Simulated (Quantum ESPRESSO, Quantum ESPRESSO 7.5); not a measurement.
# H on top sites of TaN(001): a series in the coverage

What law, if any, do the results for H on top sites of TaN(001) follow against the coverage?

Main program and level: Quantum ESPRESSO 7.5; plane-wave DFT, PBE, GBRV ultrasoft pseudopotentials.

Report form: the programs' logs are mostly left out.

## 1. The starting structure

The structure is cubic, space group Fm-3m (No. 225). The conventional cell has a = 4.420 Å, b = 4.420 Å, c = 4.420 Å, α = 90.00°, β = 90.00°, γ = 90.00°. Ta has 6 N at 2.21 Å nearest. Nearest to N lie 6 Ta at 2.21 Å. Farther neighbours and most contacts between anions are not listed.

Set-up: Slabs of 3 layers, covered on the upper face; adsorbates and the top layer relax in a periodic cell, the rest is held (the clean slab relaxes both outer layers); a run under open boundaries (ESM, bc1) gives both vacuum levels. Cells of one to 6 surface sites carry the coverages, on meshes of like density; cold smearing of 0.02 Ry. The slabs take the lattice constants of the bulk relaxed by the same program.

Members 0.25, 0.3333, 0.5 and 0.6667 took the same steps and show in the table alone.

This run has no spin polarisation although its electron count is odd. A spin-polarised state was not tried and may lie lower.

## 2. Relaxing cell and ions of the reference

The bulk crystal is relaxed in cell and atoms; the members are built on its lattice constants.

File ref.vc.in:

```
&control
  prefix = 'ref.vc'
  outdir = './out'
  pseudo_dir = './pseudo'
  nstep = 40
  forc_conv_thr = 0.0003
  calculation = 'vc-relax'
/
&system
  ibrav = 0
  nat = 4
  ntyp = 2
  ecutwfc = 50
  ecutrho = 250
  occupations = 'smearing'
  smearing = 'mv'
  degauss = 0.02
/
&electrons
  conv_thr = 1e-09
  mixing_beta = 0.4
  electron_maxstep = 120
/
&ions
/
&cell
  press_conv_thr = 0.3
/
ATOMIC_SPECIES
  Ta  180.9479  ta_pbe_v1.uspp.F.UPF
  N   14.0070  n_pbe_v1.2.uspp.F.UPF
CELL_PARAMETERS angstrom
  3.12541197284454 0.00000000000000 0.00000000000000
  0.00000000000000 3.12541197284454 0.00000000000000
  0.00000000000000 0.00000000000000 4.42000000000000
ATOMIC_POSITIONS crystal
  Ta  0.000000000000 0.000000000000 0.000000000000
  N   0.500000000000 0.500000000000 0.000000000000
  Ta  0.500000000000 0.500000000000 0.500000000000
  N   0.000000000000 0.000000000000 0.500000000000
K_POINTS automatic
  13 13 9 0 0 0
```

Launch:

```
> OMP_NUM_THREADS=1 mpirun -n 16 pw.x -nk 16 -in ref.vc.in > ref.vc.out
```

It took 30 s on 16 MPI ranks of Arm Neoverse V2, shared host; peak memory 1.2 GiB; 8 min of CPU time.

Relaxation path:

| step | energy less that of the first step (eV) | largest force (eV/Å) | volume (Å³) |
| --- | --- | --- | --- |
| 1 | 0.0000 | 0.0000 | 43.18 |
| 2 | -0.0003 | 0.0000 | 42.95 |
| 3 | -0.0005 | 0.0000 | 43.05 |
| 4 | -0.0005 | 0.0000 | 43.04 |
| 5 | -0.0003 | 0.0000 | 43.04 |

| cell as run | before | after | change |
| --- | --- | --- | --- |
| a (Å) | 3.125 | 3.121 | -0.1 % |
| b (Å) | 3.125 | 3.121 | -0.1 % |
| c (Å) | 4.420 | 4.420 | -0.0 % |
| volume (Å³/atom) | 10.79 | 10.76 | -0.3 % |

Final coordinates:

```xyz
4
Lattice="3.1208 0.0000 0.0000 0.0000 3.1208 0.0000 0.0000 0.0000 4.4196" Properties=species:S:1:pos:R:3 pbc="T T T"
Ta    0.0000    0.0000    0.0000
N     1.5604    1.5604    0.0000
Ta    1.5604    1.5604    2.2098
N     0.0000    0.0000    2.2098
```

 The last row is no step: it is a fresh SCF in the final cell with a new plane-wave basis, +0 meV from the row before.

Numbers from this step:

* free energy: -4412.2741 eV
* Fermi energy: 21.41 eV

## 3. SCF with pw.x of the reference

A bulk run at that cell gives the reference energy and levels.

File ref.bulk.in:

```
&control
  prefix = 'ref.bulk'
  outdir = './out'
  pseudo_dir = './pseudo'
  calculation = 'scf'
  tprnfor = .true.
/
&system
  ibrav = 0
  nat = 4
  ntyp = 2
  ecutwfc = 40
  ecutrho = 200
  occupations = 'smearing'
  smearing = 'mv'
  degauss = 0.02
/
&electrons
  conv_thr = 1e-09
  mixing_beta = 0.4
  electron_maxstep = 120
/
ATOMIC_SPECIES
  Ta  180.9479  ta_pbe_v1.uspp.F.UPF
  N   14.0070  n_pbe_v1.2.uspp.F.UPF
CELL_PARAMETERS angstrom
  3.12077692700000 0.00000000000000 0.00000000000000
  0.00000000000000 3.12077692700000 0.00000000000000
  0.00000000000000 0.00000000000000 4.41962110400000
ATOMIC_POSITIONS crystal
  Ta  0.000000000000 0.000000000000 0.000000000000
  N   0.500000000000 0.500000000000 0.000000000000
  Ta  0.500000000000 0.500000000000 0.500000000000
  N   0.000000000000 0.000000000000 0.500000000000
K_POINTS automatic
  13 13 9 0 0 0
```

Launch:

```
> OMP_NUM_THREADS=1 mpirun -n 16 pw.x -nk 16 -in ref.bulk.in > ref.bulk.out
```

It took 6 s on 16 MPI ranks; peak memory 0.95 GiB; 94 s of CPU time.

This step gave:

| Property | Result |
| --- | --- |
| free energy | -4412.1903 eV |

## 4. Relaxation with pw.x of the reference

The free molecule gives the reference for adsorption energies.

System of this step: H₂ molecule in a box. The cell holds 2 atoms: 2 H. Its edges and angles: a = 11.000 Å, b = 11.500 Å, c = 13.000 Å, α = 90.0°, β = 90.0°, γ = 90.0°. Vacuum lies along a, b and c.

File ref.gas.in:

```
&control
  prefix = 'ref.gas'
  outdir = './out'
  pseudo_dir = './pseudo'
  nstep = 40
  forc_conv_thr = 0.001
  calculation = 'relax'
/
&system
  ibrav = 0
  nat = 2
  ntyp = 1
  ecutwfc = 40
  ecutrho = 200
  occupations = 'smearing'
  smearing = 'gaussian'
  degauss = 0.002
/
&electrons
  conv_thr = 1e-07
  mixing_beta = 0.4
  electron_maxstep = 120
/
&ions
/
ATOMIC_SPECIES
  H   1.0080  h_pbe_v1.4.uspp.F.UPF
CELL_PARAMETERS angstrom
  11.00000000000000 0.00000000000000 0.00000000000000
  0.00000000000000 11.50000000000000 0.00000000000000
  0.00000000000000 0.00000000000000 13.00000000000000
ATOMIC_POSITIONS crystal
  H   0.500000000000 0.500000000000 0.471153846154
  H   0.500000000000 0.500000000000 0.528846153846
K_POINTS automatic
  1 1 1 0 0 0
```

Launch:

```
> OMP_NUM_THREADS=1 mpirun -n 16 pw.x -nk 1 -in ref.gas.in > ref.gas.out
```

Elapsed: 2 s, on 16 MPI ranks; peak memory 0.09 GiB.

Step by step:

| step | energy less that of the first step (eV) | largest force (eV/Å) |
| --- | --- | --- |
| 1 | 0.0000 | 0.4260 |
| 2 | -0.0018 | 0.2066 |
| 3 | -0.0024 | 0.0078 |

The relaxed structure:

```cif
data_structure
_symmetry_space_group_name_H-M 'P 1'
_symmetry_Int_Tables_number 1
_cell_length_a 11.0000
_cell_length_b 11.5000
_cell_length_c 13.0000
_cell_angle_alpha 90.000
_cell_angle_beta 90.000
_cell_angle_gamma 90.000
_cell_volume 1644.50
loop_
_atom_site_label
_atom_site_type_symbol
_atom_site_fract_x
_atom_site_fract_y
_atom_site_fract_z
_atom_site_occupancy
H1 H 0.50000 0.50000 0.47070 1
H2 H 0.50000 0.50000 0.52930 1
```

The relaxation lowers the energy by 1 meV an atom.

This step gave:

- free energy: -31.70 eV
- Fermi energy: -4.795 eV

## 5. Relaxation with pw.x, 0 ML

What the set-up leaves free in this member is relaxed.

System of this step: TaN(001), 3 layers, 1 sites a cell. The cell holds 6 atoms: 3 Ta and 3 N. Its edges and angles: a = 3.121 Å, b = 3.121 Å, c = 18.418 Å, α = 90.0°, β = 90.0°, γ = 90.0°. It derives from TaN. Vacuum lies along c.

File m0.relax.in:

```
&control
  prefix = 'm0.relax'
  outdir = './out'
  pseudo_dir = './pseudo'
  nstep = 70
  forc_conv_thr = 0.0015
  calculation = 'relax'
/
&system
  ibrav = 0
  nat = 6
  ntyp = 2
  ecutwfc = 40
  ecutrho = 200
  occupations = 'smearing'
  smearing = 'mv'
  degauss = 0.02
/
&electrons
  conv_thr = 1e-07
  mixing_beta = 0.3
  electron_maxstep = 120
  mixing_mode = 'local-TF'
/
&ions
/
ATOMIC_SPECIES
  Ta  180.9479  ta_pbe_v1.uspp.F.UPF
  N   14.0070  n_pbe_v1.2.uspp.F.UPF
CELL_PARAMETERS angstrom
  3.12077692700000 0.00000000000000 0.00000000000000
  0.00000000000000 3.12077692700000 0.00000000000000
  0.00000000000000 0.00000000000000 18.41842098092308
ATOMIC_POSITIONS crystal
  Ta  0.000000000000 0.000000000000 0.380021715527
  N   0.500000000000 0.500000000000 0.380021715527
  Ta  0.500000000000 0.500000000000 0.500000000000 0 0 0
  N   0.000000000000 0.000000000000 0.500000000000 0 0 0
  Ta  0.000000000000 0.000000000000 0.619978284473
  N   0.500000000000 0.500000000000 0.619978284473
K_POINTS automatic
  7 7 1 0 0 0
```

Launch:

```
> OMP_NUM_THREADS=1 mpirun -n 16 pw.x -nk 2 -in m0.relax.in > m0.relax.out
```

Wall time 41 s (16 MPI ranks); peak memory 1.1 GiB.

The steps of the relaxation:

| step | energy less that of the first step (eV) | largest force (eV/Å) |
| --- | --- | --- |
| 1 | 0.0000 | 1.6302 |
| 2 | -0.1802 | 1.1813 |
| 3 | -0.3137 | 0.7468 |
| 4 | -0.4272 | 0.3689 |
| 5 | -0.4263 | 0.7708 |
| 6 | -0.4459 | 0.1580 |
| 7 | -0.4474 | 0.1332 |
| 8 | -0.4492 | 0.1115 |
| 9 | -0.4508 | 0.0359 |
| 10 | -0.4509 | 0.0028 |

The atoms that moved most (Å):

| atom | dx | dy | dz | length |
| --- | --- | --- | --- | --- |
| N6 | 0.000 | 0.000 | 0.169 | 0.169 |
| N2 | 0.000 | 0.000 | -0.169 | 0.169 |
| Ta1 | 0.000 | 0.000 | 0.138 | 0.138 |
| Ta5 | 0.000 | 0.000 | -0.138 | 0.138 |

Final coordinates:

```cif
data_structure
_symmetry_space_group_name_H-M 'P 1'
_symmetry_Int_Tables_number 1
_cell_length_a 3.1208
_cell_length_b 3.1208
_cell_length_c 18.4184
_cell_angle_alpha 90.000
_cell_angle_beta 90.000
_cell_angle_gamma 90.000
_cell_volume 179.38
loop_
_atom_site_label
_atom_site_type_symbol
_atom_site_fract_x
_atom_site_fract_y
_atom_site_fract_z
_atom_site_occupancy
Ta1 Ta 0.00000 0.00000 0.38752 1
N2 N 0.50000 0.50000 0.37082 1
Ta3 Ta 0.50000 0.50000 0.50000 1
N4 N 0.00000 0.00000 0.50000 1
Ta5 Ta 0.00000 0.00000 0.61248 1
N6 N 0.50000 0.50000 0.62918 1
```

The relaxation lowers the energy by 75 meV an atom. On the free atoms the largest force ends at 0.003 eV/Å.

Numbers from this step:

```
free energy  : -6616.7282 eV
Fermi energy : 5.537 eV
```

## 6. SCF with pw.x, 0 ML

A run under open boundaries on these atoms gives the vacuum levels.

File m0.esm.in:

```
&control
  prefix = 'm0.esm'
  outdir = './out'
  pseudo_dir = './pseudo'
  calculation = 'scf'
  tprnfor = .true.
/
&system
  ibrav = 0
  nat = 6
  ntyp = 2
  ecutwfc = 40
  ecutrho = 200
  occupations = 'smearing'
  smearing = 'mv'
  degauss = 0.02
  assume_isolated = 'esm'
  esm_bc = 'bc1'
/
&electrons
  conv_thr = 1e-07
  mixing_beta = 0.25
  electron_maxstep = 160
  mixing_mode = 'local-TF'
  mixing_ndim = 12
/
ATOMIC_SPECIES
  Ta  180.9479  ta_pbe_v1.uspp.F.UPF
  N   14.0070  n_pbe_v1.2.uspp.F.UPF
CELL_PARAMETERS angstrom
  3.12077692700000 0.00000000000000 0.00000000000000
  0.00000000000000 3.12077692700000 0.00000000000000
  0.00000000000000 0.00000000000000 18.41842098092308
ATOMIC_POSITIONS crystal
  Ta  0.000000000000 0.000000000000 -0.112478443900
  N   0.500000000000 0.500000000000 -0.129175679400
  Ta  0.500000000000 0.500000000000 0.000000000000
  N   0.000000000000 0.000000000000 0.000000000000
  Ta  0.000000000000 0.000000000000 0.112478443900
  N   0.500000000000 0.500000000000 0.129175679400
K_POINTS automatic
  7 7 1 0 0 0
```

Launch:

```
> OMP_NUM_THREADS=1 mpirun -n 16 pw.x -nk 2 -in m0.esm.in > m0.esm.out
```

Run time: 14 s. Hardware: 16 MPI ranks; peak memory 1.1 GiB; 3.6 min of CPU time.

Read from the output:

* free energy: -6616.7286 eV
* Fermi energy: -3.363 eV
* vacuum line at the lower end of the cell, over the Fermi level: 3.363 eV
* vacuum line at the upper end of the cell, over the Fermi level: 3.363 eV

Electrostatic potential energy of an electron; zero at the Fermi level. Table of potential energy, planar mean by z:

| z (Å) | potential energy, planar mean (eV) |
| --- | --- |
| -9 | 3.36 |
| -8 | 3.36 |
| -7 | 3.36 |
| -6 | 3.35 |
| -5 | 3.28 |
| -4 | 2.72 |
| -3 | -3.87 |
| -2 | -11.8 |
| -1 | -5.19 |
| 0 | -17.0 |
| 1 | -5.19 |
| 2 | -11.8 |
| 3 | -3.87 |
| 4 | 2.72 |
| 5 | 3.28 |
| 6 | 3.35 |
| 7 | 3.36 |
| 8 | 3.36 |
| 9 | 3.36 |

The vacuum levels are read from the outermost 0.7 Å of the cell on either side.

Inside the slab this potential holds the local part of the pseudopotentials, which can be repulsive at the nuclei; only its value in the vacuum has a meaning of its own.

## 7. Relaxing the ions, 0.1667 ML

System of this step: TaN(001), 3 layers, 6 sites a cell, 1 H on top sites. The cell holds 37 atoms: 18 Ta, 18 N and 1 H. Its edges and angles: a = 9.362 Å, b = 6.242 Å, c = 20.428 Å, α = 90.0°, β = 90.0°, γ = 90.0°. It derives from TaN. Vacuum lies along c.

File m1.relax.in:

```
&control
  prefix = 'm1.relax'
  outdir = './out'
  pseudo_dir = './pseudo'
  nstep = 70
  forc_conv_thr = 0.0015
  calculation = 'relax'
/
&system
  ibrav = 0
  nat = 37
  ntyp = 3
  ecutwfc = 40
  ecutrho = 200
  occupations = 'smearing'
  smearing = 'mv'
  degauss = 0.02
/
&electrons
  conv_thr = 1e-07
  mixing_beta = 0.3
  electron_maxstep = 120
  mixing_mode = 'local-TF'
/
&ions
/
ATOMIC_SPECIES
  Ta  180.9479  ta_pbe_v1.uspp.F.UPF
  N   14.0070  n_pbe_v1.2.uspp.F.UPF
  H   1.0080  h_pbe_v1.4.uspp.F.UPF
CELL_PARAMETERS angstrom
  9.36233078100000 0.00000000000000 0.00000000000000
  0.00000000000000 6.24155385400000 0.00000000000000
  0.00000000000000 0.00000000000000 20.42824867753846
ATOMIC_POSITIONS crystal
  Ta  0.000000000000 0.000000000000 0.342633382281 0 0 0
  Ta  0.000000000000 0.500000000000 0.342633382281 0 0 0
  Ta  0.333333333300 0.000000000000 0.342633382281 0 0 0
  Ta  0.333333333300 0.500000000000 0.342633382281 0 0 0
  Ta  0.666666666700 0.000000000000 0.342633382281 0 0 0
  Ta  0.666666666700 0.500000000000 0.342633382281 0 0 0
  N   0.166666666700 0.250000000000 0.342633382281 0 0 0
  N   0.166666666700 0.750000000000 0.342633382281 0 0 0
[... 25 atom lines left out ...]
  N   0.500000000000 0.750000000000 0.558981889378
  N   0.833333333300 0.250000000000 0.558981889378
  N   0.833333333300 0.750000000000 0.558981889378
  H   0.000000000000 0.000000000000 0.657366617719
K_POINTS automatic
  3 4 1 0 0 0
```

Launch:

```
> OMP_NUM_THREADS=1 mpirun -n 16 pw.x -nk 1 -in m1.relax.in > m1.relax.out
```

Run time: 51 min. Hardware: 16 MPI ranks; peak memory 4.7 GiB; 14 h of CPU time.

Relaxation path:

| step | energy less that of the first step (eV) | largest force (eV/Å) |
| --- | --- | --- |
| 1 | 0.0000 | 1.8634 |
| 2 | -0.5824 | 1.3861 |
| 3 | -1.0741 | 0.9348 |
| 4 | -1.3884 | 0.3887 |
| 5 | -1.4064 | 0.3133 |
| 6 | -1.4239 | 0.2479 |
| 7 | -1.4410 | 0.1652 |
| 8 | -1.4508 | 0.1794 |
| 9 | -1.4534 | 0.1329 |
| 10 | -1.4567 | 0.0980 |
| 11 | -1.4609 | 0.1021 |
| 12 | -1.4656 | 0.2236 |
| 13 | -1.4694 | 0.2471 |
| 14 | -1.4733 | 0.1619 |
| 15 | -1.4747 | 0.0600 |
| 16 | -1.4752 | 0.0785 |
| 17 | -1.4756 | 0.0772 |
| 18 | -1.4760 | 0.0611 |
| 19 | -1.4765 | 0.0469 |
| 20 | -1.4767 | 0.0365 |

The atoms that moved most (Å):

| atom | dx | dy | dz | length |
| --- | --- | --- | --- | --- |
| N34 | 0.000 | -0.010 | 0.308 | 0.308 |
| N33 | 0.000 | 0.010 | 0.308 | 0.308 |
| Ta27 | 0.071 | 0.000 | -0.109 | 0.130 |
| Ta29 | -0.071 | 0.000 | -0.109 | 0.130 |
| H37 | 0.000 | 0.000 | -0.129 | 0.129 |
| Ta26 | 0.000 | 0.000 | -0.123 | 0.123 |
| Ta28 | 0.052 | 0.000 | -0.106 | 0.118 |
| Ta30 | -0.052 | 0.000 | -0.106 | 0.118 |

The relaxed structure:

```cif
data_structure
_symmetry_space_group_name_H-M 'P 1'
_symmetry_Int_Tables_number 1
_cell_length_a 9.3623
_cell_length_b 6.2416
_cell_length_c 20.4282
_cell_angle_alpha 90.000
_cell_angle_beta 90.000
_cell_angle_gamma 90.000
_cell_volume 1193.73
loop_
_atom_site_label
_atom_site_type_symbol
_atom_site_fract_x
_atom_site_fract_y
_atom_site_fract_z
_atom_site_occupancy
Ta1 Ta 0.00000 0.00000 0.34263 1
Ta2 Ta 0.00000 0.50000 0.34263 1
Ta3 Ta 0.33333 0.00000 0.34263 1
Ta4 Ta 0.33333 0.50000 0.34263 1
Ta5 Ta 0.66667 0.00000 0.34263 1
Ta6 Ta 0.66667 0.50000 0.34263 1
N7 N 0.16667 0.25000 0.34263 1
N8 N 0.16667 0.75000 0.34263 1
N9 N 0.50000 0.25000 0.34263 1
N10 N 0.50000 0.75000 0.34263 1
N11 N 0.83333 0.25000 0.34263 1
N12 N 0.83333 0.75000 0.34263 1
Ta13 Ta 0.16667 0.25000 0.45081 1
Ta14 Ta 0.16667 0.75000 0.45081 1
Ta15 Ta 0.50000 0.25000 0.45081 1
Ta16 Ta 0.50000 0.75000 0.45081 1
Ta17 Ta 0.83333 0.25000 0.45081 1
Ta18 Ta 0.83333 0.75000 0.45081 1
N19 N 0.00000 0.00000 0.45081 1
N20 N 0.00000 0.50000 0.45081 1
N21 N 0.33333 0.00000 0.45081 1
N22 N 0.33333 0.50000 0.45081 1
N23 N 0.66667 0.00000 0.45081 1
N24 N 0.66667 0.50000 0.45081 1
Ta25 Ta 0.00000 0.00000 0.56307 1
Ta26 Ta 0.00000 0.50000 0.55294 1
Ta27 Ta 0.34091 0.00000 0.55365 1
Ta28 Ta 0.33885 0.50000 0.55381 1
Ta29 Ta 0.65909 0.00000 0.55365 1
Ta30 Ta 0.66115 0.50000 0.55381 1
N31 N 0.16935 0.25039 0.56439 1
N32 N 0.16935 0.74961 0.56439 1
N33 N 0.50000 0.25161 0.57407 1
N34 N 0.50000 0.74839 0.57407 1
N35 N 0.83065 0.25039 0.56439 1
N36 N 0.83065 0.74961 0.56439 1
H37 H 0.00000 0.00000 0.65105 1
```

The relaxation lowers the energy by 40 meV an atom. On the free atoms the largest force ends at 0.037 eV/Å.

Read from the output:

| Quantity | Value |
| --- | --- |
| free energy | -39715.4472 eV |
| Fermi energy | 4.357 eV |

## 8. Ground state, 0.1667 ML

File m1.esm.in:

```
&control
  prefix = 'm1.esm'
  outdir = './out'
  pseudo_dir = './pseudo'
  calculation = 'scf'
  tprnfor = .true.
/
&system
  ibrav = 0
  nat = 37
  ntyp = 3
  ecutwfc = 40
  ecutrho = 200
  occupations = 'smearing'
  smearing = 'mv'
  degauss = 0.02
  assume_isolated = 'esm'
  esm_bc = 'bc1'
/
&electrons
  conv_thr = 1e-07
  mixing_beta = 0.25
  electron_maxstep = 160
  mixing_mode = 'local-TF'
  mixing_ndim = 12
/
ATOMIC_SPECIES
  Ta  180.9479  ta_pbe_v1.uspp.F.UPF
  N   14.0070  n_pbe_v1.2.uspp.F.UPF
  H   1.0080  h_pbe_v1.4.uspp.F.UPF
CELL_PARAMETERS angstrom
  9.36233078100000 0.00000000000000 0.00000000000000
  0.00000000000000 6.24155385400000 0.00000000000000
  0.00000000000000 0.00000000000000 20.42824867753846
ATOMIC_POSITIONS crystal
  Ta  0.000000000000 0.000000000000 -0.154206904200
  Ta  0.000000000000 0.500000000000 -0.154206904200
  Ta  0.333333333300 0.000000000000 -0.154206904200
  Ta  0.333333333300 0.500000000000 -0.154206904200
  Ta  0.666666666700 0.000000000000 -0.154206904200
  Ta  0.666666666700 0.500000000000 -0.154206904200
  N   0.166666666700 0.250000000000 -0.154206904200
  N   0.166666666700 0.750000000000 -0.154206904200
[... 25 atom lines left out ...]
  N   0.500000000000 0.748389237700 0.077234609200
  N   0.830650909200 0.250385638000 0.067547058000
  N   0.830650909200 0.749614362000 0.067547058000
  H   0.000000000000 0.000000000000 0.154206904200
K_POINTS automatic
  3 4 1 0 0 0
```

Launch:

```
> OMP_NUM_THREADS=1 mpirun -n 16 pw.x -nk 1 -in m1.esm.in > m1.esm.out
```

The job ended after 10 min (16 MPI ranks; peak memory 4.4 GiB; 2.8 h of CPU time).

Numbers from this step:

```
free energy                                                    : -39715.4477 eV
Fermi energy                                                   : -3.858 eV
vacuum line at the lower end of the cell, over the Fermi level : 3.788 eV
vacuum line at the upper end of the cell, over the Fermi level : 3.929 eV
```

Inside the slab this potential holds the local part of the pseudopotentials, which can be repulsive at the nuclei; only its value in the vacuum has a meaning of its own.

## 9. Relaxing the ions, 0.75 ML

System of this step: TaN(001), 3 layers, 4 sites a cell, 3 H on top sites. The cell holds 27 atoms: 12 Ta, 12 N and 3 H. Cell: a = 6.242 Å, b = 6.242 Å, c = 20.428 Å, α = 90.0°, β = 90.0°, γ = 90.0°. It derives from TaN. Vacuum lies along c.

File m6.relax.in:

```
&control
  prefix = 'm6.relax'
  outdir = './out'
  pseudo_dir = './pseudo'
  nstep = 70
  forc_conv_thr = 0.0015
  calculation = 'relax'
/
&system
  ibrav = 0
  nat = 27
  ntyp = 3
  ecutwfc = 40
  ecutrho = 200
  occupations = 'smearing'
  smearing = 'mv'
  degauss = 0.02
/
&electrons
  conv_thr = 1e-07
  mixing_beta = 0.3
  electron_maxstep = 120
  mixing_mode = 'local-TF'
/
&ions
/
ATOMIC_SPECIES
  Ta  180.9479  ta_pbe_v1.uspp.F.UPF
  N   14.0070  n_pbe_v1.2.uspp.F.UPF
  H   1.0080  h_pbe_v1.4.uspp.F.UPF
CELL_PARAMETERS angstrom
  6.24155385400000 0.00000000000000 0.00000000000000
  0.00000000000000 6.24155385400000 0.00000000000000
  0.00000000000000 0.00000000000000 20.42824867753846
ATOMIC_POSITIONS crystal
  Ta  0.000000000000 0.500000000000 0.342633382281 0 0 0
  Ta  0.500000000000 0.000000000000 0.342633382281 0 0 0
  Ta  0.500000000000 0.500000000000 0.342633382281 0 0 0
  Ta  0.000000000000 0.000000000000 0.342633382281 0 0 0
  N   0.250000000000 0.750000000000 0.342633382281 0 0 0
  N   0.750000000000 0.250000000000 0.342633382281 0 0 0
  N   0.750000000000 0.750000000000 0.342633382281 0 0 0
  N   0.250000000000 0.250000000000 0.342633382281 0 0 0
[... 15 atom lines left out ...]
  N   0.250000000000 0.250000000000 0.558981889378
  H   0.000000000000 0.500000000000 0.657366617719
  H   0.500000000000 0.000000000000 0.657366617719
  H   0.500000000000 0.500000000000 0.657366617719
K_POINTS automatic
  4 4 1 0 0 0
```

Launch:

```
> OMP_NUM_THREADS=1 mpirun -n 16 pw.x -nk 1 -in m6.relax.in > m6.relax.out
```

It took 9.3 min on 16 MPI ranks; peak memory 3 GiB.

Relaxation path:

| step | energy less that of the first step (eV) | largest force (eV/Å) |
| --- | --- | --- |
| 1 | 0.0000 | 2.2205 |
| 2 | -0.5115 | 1.5206 |
| 3 | -0.9037 | 0.7077 |
| 4 | -1.0226 | 0.5953 |
| 5 | -1.0472 | 0.3046 |
| 6 | -1.0677 | 0.1507 |
| 7 | -1.0718 | 0.1161 |
| 8 | -1.0727 | 0.0616 |
| 9 | -1.0728 | 0.0168 |

The atoms that moved most (Å):

| atom | dx | dy | dz | length |
| --- | --- | --- | --- | --- |
| H25 | 0.000 | 0.000 | -0.135 | 0.135 |
| H26 | 0.000 | 0.000 | -0.135 | 0.135 |
| H27 | 0.000 | 0.000 | -0.123 | 0.123 |
| Ta19 | 0.000 | 0.000 | 0.119 | 0.119 |
| N23 | 0.005 | 0.005 | 0.118 | 0.118 |
| N21 | -0.005 | 0.005 | 0.118 | 0.118 |
| N22 | 0.005 | -0.005 | 0.118 | 0.118 |
| N24 | -0.005 | -0.005 | 0.118 | 0.118 |

The relaxation lowers the energy by 40 meV an atom. On the free atoms the largest force ends at 0.017 eV/Å.

This step gave:

```
free energy  : -26514.6957 eV
Fermi energy : 3.971 eV
```

(Part 1 of 2 ends here.)

[Logs are printed without paths, hosts, clocks, repeated set-up lines and the standing remarks that a program may print on its own settings, such as how far it seeks lower states.]

[Hosts, paths, dates, database ids (printed as entryN), source tags and the programs' standing remarks are cut or masked in the printed files.]

[Maps of the electrostatic potential energy from the unnamed code leave out the sawtooth potential of an applied field or a dipole correction, so their vacuum need not be flat; planar profiles and work functions include it.]
